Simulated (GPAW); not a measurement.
Two runs on MoS2 (2H monolayer).

The cell holds 3 atoms: 1 Mo and 2 S. Cell: a = 3.183 Å, b = 3.183 Å, c = 14.400 Å, α = 90.0°, β = 90.0°, γ = 120.0°. Vacuum lies along c.

```xyz
3
Lattice="3.1826 0.0000 0.0000 -1.5913 2.7562 0.0000 0.0000 0.0000 14.4000" Properties=species:S:1:pos:R:3
Mo    0.0000    1.8375    7.2000
S     1.5913    0.9187    8.7634
S     1.5913    0.9187    5.6366
```

The structure was relaxed with PBE. The runs that relaxed it are not among those shown.

The first (GPAW, one-shot HSE06 on PBE, PAW, 9×9×1 mesh, static) moved the gap on the mesh from 1.65 eV to 2.17 eV.

**Question.** What gap does the second give (GPAW, G0W0 on PBE, extrapolated in the cutoff, PAW, 9×9×1 mesh, screening to 80 eV, full frequency, Hilbert transform)?

2.61 eV, that is +0.43 eV from the first. The hybrid holds a fixed share of exchange, while G0W0 computes the screening of this system.

These stock PAW sets were not made for GW.

In the G0W0, extrapolated in the cutoff run levels were corrected at 2 k points alone, so a gap called «on the mesh» is the least over those, and an edge elsewhere would be missed.

Wall times in the study that this comes from, which may hold more runs than are used here (GPAW, MoS2, 3 atoms, cutoff 450 eV), all on 8 MPI ranks of Intel Xeon Platinum 8375C at 2.90GHz (Ice Lake), shared host:

| run | level | k-mesh | bands | screening cutoff | frequencies | wall time |
| --- | --- | --- | --- | --- | --- | --- |
| SCF | PBE | 12×12×1 | – | – | – | 12 s |
| states at fixed density | PBE | 9×9×1 | 215 | – | – | 51 s |
| hybrid levels | HSE06 on PBE | 9×9×1 | – | – | – | 8.1 s |
| G0W0 | PBE | 9×9×1 | – | 80 eV | full frequency | 4.5 min |

Each time is that of one step. Some steps read the files of earlier runs, which need not all be listed here.

[Paths, hosts, dates, memory and timing lines, banners, echoed tables and standing remarks are left out of the program output.]

[Logs are printed without paths, hosts, clocks, repeated set-up lines and the standing remarks that a program may print on its own settings, such as how far it seeks lower states.]

[Runs of the session that timed out or met a known fault of the program may be left out.]

[Hosts, paths, dates, database ids (printed as entryN), source tags and the programs' standing remarks are cut or masked in the printed files.]
